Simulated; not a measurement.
# (ZnSe)2(MgS)1 [001] superlattice, started as zinc blende: phonons and vibrational spectra, part 2 of 3

Task: relax (ZnSe)2(MgS)1 [001] superlattice, started as zinc blende, then find its harmonic phonons.

DFT PBEsol, scalar-relativistic, plane waves, PAW.

So far. Step 4 (Tight relaxation): The largest force component left is 0.57 meV/Å and the pressure is 0.001 GPa, within the tolerances set. The cell now holds 22.43 Å³/atom. The relaxed cell has a, b, c = 3.971, 3.995, 16.967 Å (conventional setting).

The structure was built from a prototype and need not be the compound's stable phase.

**5. Linear response at the zone centre**

The zone centre is the only wavevector solved here; it holds the modes that light can see, as far as symmetry allows. The response to a homogeneous field gives the Born charges and the dielectric tensor, and its change with displacement the Raman tensors.

File input.yaml:

```yaml
crystal:
  lattice:
    - [2.8247990392, 2.8247990392, 0.0]
    - [-2.8076583325, 2.8076583325, 0.0]
    - [2.8162286858, 0.0085703534, 8.4833201566]
  atoms:
    - { symbol: Mg, position: [0.6603533291, 0.3396466709, 0.6792933419] }
    - { symbol: S, position: [0.0771242646, 0.4228757354, 0.8457514708] }
    - { symbol: Se, position: [0.4198052187, 0.0801947813, 0.1603895626] }
    - { symbol: Se, position: [0.7540320218, 0.7459679782, 0.4919359564] }
    - { symbol: Zn, position: [0.0022850255, -0.0022850255, -0.0045700509] }
    - { symbol: Zn, position: [0.3364001404, 0.6635998596, 0.3271997193] }
kpoints:
  mp_grid: { grid: [8, 8, 8] }
hamiltonian:
  xc: pbesol
scf:
  occupations: { method: fixed }
output:
  eigenvalues: true
phonons:
  method: dfpt
  dielectric: true
  rigid_motions: translations
  raman: true
```

The run is started by

```console
$ dft run input.yaml --threads 8 --pin off --max-ram 14336MiB --backend cpu --events-out ev --progress --plain --runs-dir out
```

Numbers of over 12 decimals in the logs are rounded to 6 here.

Log:

```text
Warning: crystal.symmetry: narrowed to the stabiliser of the run's FFT grids — unitary ops 4 → 1. A phonons.method: dfpt run fills in the rows of the dynamical matrix that it does not solve by its symmetry operations, which is exact only for operations that map its FFT grids onto themselves: filled in by any other, the frequencies could depend on the order in which like atoms are typed, or, by more than the grids' own error, on where the crystal sits among the grids' points. Excluded: 3 operations. The run can therefore solve more perturbations, solve them on more k-points, or both, and cost more. [rest of the remark cut]
[...]
Crystal: 6 atoms, lattice volume = 134.564 Å³
Basis set: ecut = 420 eV, 2625 PW (Γ), exchange–correlation on 54×54×120 points (8 copies of the dense FFT grid, shifted against one another)
Bands: 44, of which v1, the nominal top of the filled ones, is band 36 counted from 1 (35 counted from 0)
Symmetry: 4 space group operations
k-points: 260 of 512 (irreducible under 1 space group operation, time reversal used)
[...]
SCF iter   1: F=—  HF=-20212.541123 eV  |F-HF|=—  |Δ(HF+E_count)|=         —  Δρ=3.76e-3  dr2=2.57e-2  ethr=1.77e-3  ⟨swp⟩=5.0  Hψ=39210  notcnv=0  defer=1460
[...]
SCF iter  12: F=-20212.532653 eV  HF=-20212.532653 eV  |F-HF|=1.82e-11  |Δ(HF+E_count)|=  1.71e-10  Δρ=1.49e-7  dr2=5.53e-11  ethr=1.00e-12  ⟨swp⟩=13.0  Hψ=78515  notcnv=0
SCF 1 converged in 12 iterations: F = -20212.532653 eV  dr2 = 5.53e-11
[...]
NSCF: frozen V_eff on 4 k-points
DFPT response loops at Γ: preconditioner auto → Resta (q_TF=auto, 2.458 Å⁻¹)  ε∞=6.0 (no band partly filled); β = 1.00, the filter's whole step (`scf.mixing.beta` (0.50) is not read by the response loops at its default; to damp them type it under 1.00, their step now; it binds the ground state too); Broyden in place of MSR1
── the response to a field inside a basis, on 10×10×8 k-points: an SCF that follows is theirs, and a resumed run solves both again ──
Bands: 37, of which v1, the nominal top of the filled ones, is band 36 counted from 1 (35 counted from 0)
k-points: 400
[...]
Eigensolver: Dense (400 Hₖ)
SCF iter   1: F=—  HF=-20212.470373 eV  |F-HF|=—  |Δ(HF+E_count)|=         —  Δρ=2.99e-4  dr2=3.88e-5  ethr=1.00e-1
[...]
SCF iter   9: F=-20212.470406 eV  HF=-20212.470406 eV  |F-HF|=2.91e-11  |Δ(HF+E_count)|=  7.28e-11  Δρ=1.70e-7  dr2=4.11e-11  ethr=1.00e-12
SCF 1 converged in 9 iterations: F = -20212.470406 eV  dr2 = 4.11e-11
[...]
WARN: field response: ε∞ stands inside a basis, on 10×10×8 points; the force constants stand on the 8×8×8 k-mesh, whose period is 10.86 times the interband length at k = (0.0000, 0.0000, 0.0000), direct gap 1.688 eV, under 14: take them and everything formed from them as unconverged, and compare with a denser kpoints.mp_grid
SCF converged after 12 iterations
Free energy (F): -20212.532653 eV
[...]
Internal energy: -20212.532653 eV  (E = F + TS)
E sigma→0 (E₀):  -20212.532653 eV
Fermi energy:    5.778977 eV
[...]
--- Band table (eV; the first three rows and the last of 260) ---
  k-point 0: bands = [... 32 lower, 4.4196, 5.6514, 5.7164, 5.7790, 7.4671, 9.2787, 9.4542, 9.7222, ... 4 higher]
  k-point 1: bands = [... 32 lower, 4.4753, 5.4695, 5.6857, 5.7473, 7.6712, 9.0938, 9.6378, 9.7160, ... 4 higher]
  k-point 2: bands = [... 32 lower, 4.6021, 5.0747, 5.6047, 5.6631, 8.1258, 8.9036, 9.5904, 9.9065, ... 4 higher]
  k-point 259: bands = [... 32 lower, 3.3721, 3.4415, 3.7932, 3.8027, 8.6816, 9.5703, 9.9927, 10.3326, ... 4 higher]
--- Phonons (Γ-DFPT): 18 representative perturbations + reference, on 260 of 512 k-points (Σ response iterations 63) ---
  ASR residual: 7.849e-5 → 0.000e0 eV/Å²; symmetrization residual: 4.694e-6 eV/Å²
  The last average, over the group as it would stand without the narrowing to the FFT grids, took up to 2.763e-5 eV/Å² of the zone centre's force constants
  ASR residual per site (eV/Å²): 5.10e-5 6.19e-5 5.38e-5 3.71e-5 7.85e-5 3.13e-5
  Γ frequencies (cm⁻¹): 0.00 0.00 0.00 62.19 67.75 72.76 94.11 146.40 177.28 205.65 210.58 213.63 216.81 260.49 262.20 280.73 338.51 343.32
  ε∞ (high-frequency dielectric tensor):
        6.145043     0.055350     0.000000
        0.055350     6.145043    -0.000000
        0.000000    -0.000000     5.924155
  ε⁰ (static dielectric tensor: ions relaxed, cell fixed):
        9.046928    -0.055508     0.000000
       -0.055508     9.046928    -0.000000
        0.000000    -0.000000     8.725819
  ε⁰ − ε∞ (ionic part):
        2.901886    -0.110858     0.000000
       -0.110858     2.901886    -0.000000
        0.000000    -0.000000     2.801664
  softest optical mode at Γ: 62.19 cm⁻¹; the repairs (sum rule, projections) moved no ω² at Γ by more than (2.76 cm⁻¹)²
  Born effective charges Z* (e; rows j = field, columns β = displacement):
    site 0:
         1.77444   -0.01342   -0.00000
        -0.01342    1.77444    0.00000
        -0.00000    0.00000    2.39429
    site 1:
        -2.12456    0.23536   -0.00000
         0.23536   -2.12456    0.00000
        -0.00000    0.00000   -2.18176
    site 2:
        -1.90034   -0.01804   -0.00000
        -0.01804   -1.90034    0.00000
        -0.00000    0.00000   -1.66140
    site 3:
        -1.88357   -0.23732    0.00000
        -0.23732   -1.88357   -0.00000
         0.00000   -0.00000   -2.04265
    site 4:
         2.09121    0.02510    0.00000
         0.02510    2.09121   -0.00000
         0.00000   -0.00000    1.76786
    site 5:
         2.04283    0.00832    0.00000
         0.00832    2.04283   -0.00000
         0.00000   -0.00000    1.72366
  Z* charge neutrality: 1.234e-2 e pre-enforcement
  solved inside a basis spanned on kpoints, on 10×10×8 k-points transformed towards the longest dipole: ε∞ is read to err by 2.9e-2, Z* by 2.1e-2 e (field_mesh: kpoints solves on kpoints); Z* is corrected for what the basis lacks
  Raman tensors (in the event stream and the table raman_tensors.tsv): an entry may err by 2.0e-1 Å², one of the second-order susceptibility by 7.9e-1 pm/V (basis, points and sum rule); their sum over the sites missed zero by 1.127e-3 Å² ahead of its enforcement
  optical modes at Γ without the LO–TO term, one row a degenerate level:
      ω (cm⁻¹)  modes    IR ((D/Å)²/amu)  static Raman (Å⁴/amu)  depolarisation
         62.19      1             0.0050                 0.5650           0.750
         67.75      1             0.0123                 0.0534           0.750
         72.76      1             0.0015                 0.7865           0.750
         94.11      1             0.0234                 0.7963           0.750
        146.40      1             0.0710                 5.3085           0.109
        177.28      1             0.0150                 1.2892           0.735
        205.65      1             3.7018                 1.5980           0.750
        210.58      1             3.4714                 0.0036           0.750
        213.63      1             1.6283                 0.0157           0.750
        216.81      1             4.8964                 1.3496           0.368
        260.49      1             0.0666                37.0218           0.029
        262.20      1             1.5466                 0.3276           0.750
        280.73      1             6.8037                 9.3557           0.750
        338.51      1             5.6078                 3.0427           0.750
        343.32      1             7.9946                13.6165           0.072
  optical modes at Γ + LO–TO along q̂ = [1.0000, 0.0000, 0.0000]:
      ω (cm⁻¹)  modes    IR ((D/Å)²/amu)  static Raman (Å⁴/amu)  depolarisation
         62.22      1             0.0037                 0.5994           0.750
         67.83      1             0.0087                 0.0717           0.750
         72.77      1             0.0011                 0.7668           0.750
         94.22      1             0.0168                 0.7207           0.750
        146.40      1             0.0710                 5.3085           0.109
        177.28      1             0.0150                 1.2892           0.735
        207.62      1             2.9537                 1.3564           0.750
        212.68      1             1.4421                 0.0505           0.750
        216.81      1             4.8964                 1.3496           0.368
        226.48      1             2.1770                 2.5959           0.750
        260.49      1             0.0666                37.0218           0.029
        264.41      1             0.3983                 0.1806           0.750
        297.25      1             8.4040                19.7533           0.750
        343.32      1             7.9946                13.6165           0.072
        354.80      1             7.3965                22.2330           0.750
  optical modes at Γ + LO–TO along q̂ = [0.0000, 1.0000, 0.0000]:
      ω (cm⁻¹)  modes    IR ((D/Å)²/amu)  static Raman (Å⁴/amu)  depolarisation
         62.22      1             0.0037                 0.5994           0.750
         67.83      1             0.0087                 0.0717           0.750
         72.77      1             0.0011                 0.7668           0.750
         94.22      1             0.0168                 0.7207           0.750
        146.40      1             0.0710                 5.3085           0.109
        177.28      1             0.0150                 1.2892           0.735
        207.62      1             2.9537                 1.3564           0.750
        212.68      1             1.4421                 0.0505           0.750
        216.81      1             4.8964                 1.3496           0.368
        226.48      1             2.1770                 2.5959           0.750
[...]
optical modes at Γ + LO–TO along q̂ = [0.0000, 0.0000, 1.0000]:
      ω (cm⁻¹)  modes    IR ((D/Å)²/amu)  static Raman (Å⁴/amu)  depolarisation
[...]
94.11      1             0.0234                 0.7963           0.750
        146.77      1             0.0233                 5.1009           0.097
        177.34      1             0.0035                 1.1710           0.733
        205.65      1             3.7018                 1.5980           0.750
        210.58      1             3.4714                 0.0036           0.750
        213.63      1             1.6283                 0.0157           0.750
        238.01      1             2.5225                 9.0961           0.682
        260.92      1             0.1022                37.9043           0.014
        262.20      1             1.5466                 0.3276           0.750
        280.73      1             6.8037                 9.3557           0.750
        338.51      1             5.6078                 3.0427           0.750
        377.86      1            10.3920                22.7982           0.297
```

Elapsed: 28 min, on 8 threads of Intel Xeon Platinum 8488C (Sapphire Rapids), shared host; peak memory 8.1 GiB.

This step gave:

- sum-rule residual before enforcement: 7.85e-5 eV/Å²
- miss of the charge sum rule: 0.01234 e
- estimated error of the dielectric tensor: 0.02945
- estimated error of the Born charges: 0.02056 e
- point group: mm2
- highest optical mode at the zone centre (no LO-TO term): 343.3 cm⁻¹
- lowest optical zone-centre mode: 62.19 cm⁻¹
- mean high-frequency dielectric constant: 6.071
- largest Born charge (third of the trace): -2.144 e
- mean static dielectric constant: 8.940
- top of the zone-centre spectrum with the field: 377.9 cm⁻¹

Without the LO-TO term. Patterns of degenerate modes are one choice out of their space. Modes at Γ, with each element's share of the kinetic energy:

| mode | frequency (cm⁻¹) | symmetry | Mg % | S % | Se % | Zn % |
| --- | --- | --- | --- | --- | --- | --- |
| 1 | 0.0 | acoustic | 7 | 9 | 46 | 38 |
| 2 | 0.0 | acoustic | 7 | 9 | 46 | 38 |
| 3 | 0.0 | acoustic | 7 | 9 | 46 | 38 |
| 4 | 62.2 | B2 | 2 | 3 | 41 | 55 |
| 5 | 67.8 | B1 | 8 | 3 | 45 | 44 |
| 6 | 72.8 | B1 | 9 | 12 | 30 | 49 |
| 7 | 94.1 | B2 | 39 | 39 | 9 | 13 |
| 8 | 146.4 | A1 | 1 | 3 | 50 | 46 |
| 9 | 177.3 | A1 | 10 | 18 | 38 | 34 |
| 10 | 205.7 | B2 | 0 | 0 | 50 | 49 |
| 11 | 210.6 | B1 | 0 | 1 | 53 | 47 |
| 12 | 213.6 | B2 | 0 | 0 | 55 | 45 |
| 13 | 216.8 | A1 | 1 | 1 | 45 | 53 |
| 14 | 260.5 | A1 | 13 | 42 | 17 | 28 |
| 15 | 262.2 | B1 | 9 | 65 | 6 | 20 |
| 16 | 280.7 | B1 | 67 | 10 | 20 | 3 |
| 17 | 338.5 | B2 | 51 | 49 | 0 | 0 |
| 18 | 343.3 | A1 | 68 | 27 | 4 | 1 |

Displacements in mode 4 (62.2 cm⁻¹), the largest set to 1:
```
Mg1 -0.41 -0.41  0.00
S2  -0.41 -0.41  0.00
Se3 -0.64 -0.64  0.00
Se4  0.81  0.81  0.00
Zn5 -0.86 -0.86  0.00
Zn6  1.00  1.00  0.00
```

Displacements in mode 13 (216.8 cm⁻¹), the largest set to 1:
```
Mg1  0.00  0.00  0.19
S2   0.00  0.00 -0.21
Se3  0.00  0.00 -0.88
Se4  0.00  0.00 -0.37
Zn5  0.00  0.00  0.54
Zn6  0.00  0.00  1.00
```

Optical modes at the zone centre, without and with the macroscopic field of the longitudinal modes; each column is sorted by frequency, so a row need not hold one and the same mode. Modes with and without the field, by row:

| rank among optical modes | no field (cm⁻¹) | q along (1, 0, 0) (cm⁻¹) | q along (0, 0, 1) (cm⁻¹) |
| --- | --- | --- | --- |
| 1 | 62.2 | 62.2 | 62.2 |
| 2 | 67.8 | 67.8 | 67.8 |
| 3 | 72.8 | 72.8 | 72.8 |
| 4 | 94.1 | 94.2 | 94.1 |
| 5 | 146.4 | 146.4 | 146.8 |
| 6 | 177.3 | 177.3 | 177.3 |
| 7 | 205.7 | 207.6 | 205.7 |
| 8 | 210.6 | 212.7 | 210.6 |
| 9 | 213.6 | 216.8 | 213.6 |
| 10 | 216.8 | 226.5 | 238 |
| 11 | 260.5 | 260.5 | 260.9 |
| 12 | 262.2 | 264.4 | 262.2 |
| 13 | 280.7 | 297.2 | 280.7 |
| 14 | 338.5 | 343.3 | 338.5 |
| 15 | 343.3 | 354.8 | 377.9 |

Born charge (rows field, columns displacement) (e), principal values of the symmetric part by kind of site:

| atom | atoms with these values | low | middle | high | mean |
| --- | --- | --- | --- | --- | --- |
| Mg1 | 1 | 1.76 | 1.79 | 2.39 | 1.98 |
| S2 | 1 | -2.36 | -2.18 | -1.89 | -2.14 |
| Se3 | 1 | -1.92 | -1.88 | -1.66 | -1.82 |
| Se4 | 1 | -2.12 | -2.04 | -1.65 | -1.94 |
| Zn5 | 1 | 1.77 | 2.07 | 2.12 | 1.98 |
| Zn6 | 1 | 1.72 | 2.03 | 2.05 | 1.94 |

In full for S2:

```
-2.12  0.24  0.00
 0.24 -2.12  0.00
 0.00  0.00 -2.18
```

High-frequency dielectric tensor:

```
6.14 0.06 0.00
0.06 6.14 0.00
0.00 0.00 5.92
```

Static dielectric tensor (ions relaxed, fixed cell):

```
 9.05 -0.06  0.00
-0.06  9.05  0.00
 0.00  0.00  8.73
```

Transverse modes. Infrared lines, with heights relative to the strongest:

| position (cm⁻¹) | label | relative intensity |
| --- | --- | --- |
| 62 | B2 | 0.1 |
| 68 | B1 | 0.2 |
| 73 | B1 | 0.0 |
| 94 | B2 | 0.3 |
| 146 | A1 | 0.9 |
| 177 | A1 | 0.2 |
| 206 | B2 | 46 |
| 211 | B1 | 43 |
| 214 | B2 | 20 |
| 217 | A1 | 61 |
| 260 | A1 | 0.8 |
| 262 | B1 | 19 |
| 281 | B1 | 85 |
| 338 | B2 | 70 |
| 343 | A1 | 100 |

Activity x (w_L - w)^4 (n + 1)/w, 532 nm, 300 K; the tensors are static ones, while 532 nm light lies above the computed direct gap, where resonance would change the heights; modes without the macroscopic field alone. Raman lines, with heights relative to the strongest:

| position (cm⁻¹) | label | relative intensity |
| --- | --- | --- |
| 62 | B2 | 18 |
| 68 | B1 | 1.5 |
| 73 | B1 | 19 |
| 94 | B2 | 12 |
| 146 | A1 | 37 |
| 177 | A1 | 6.5 |
| 206 | B2 | 6.3 |
| 211 | B1 | 0.0 |
| 214 | B2 | 0.1 |
| 217 | A1 | 4.9 |
| 260 | A1 | 100 |
| 262 | B1 | 0.9 |
| 281 | B1 | 23 |
| 338 | B2 | 5.5 |
| 343 | A1 | 24 |

(Part 2 of 3 ends here.)

[Logs are printed without paths, hosts, clocks, repeated set-up lines and the standing remarks that a program may print on its own settings, such as how far it seeks lower states.]

[Hosts, paths, dates, database ids (printed as entryN), source tags and the programs' standing remarks are cut or masked in the printed files.]
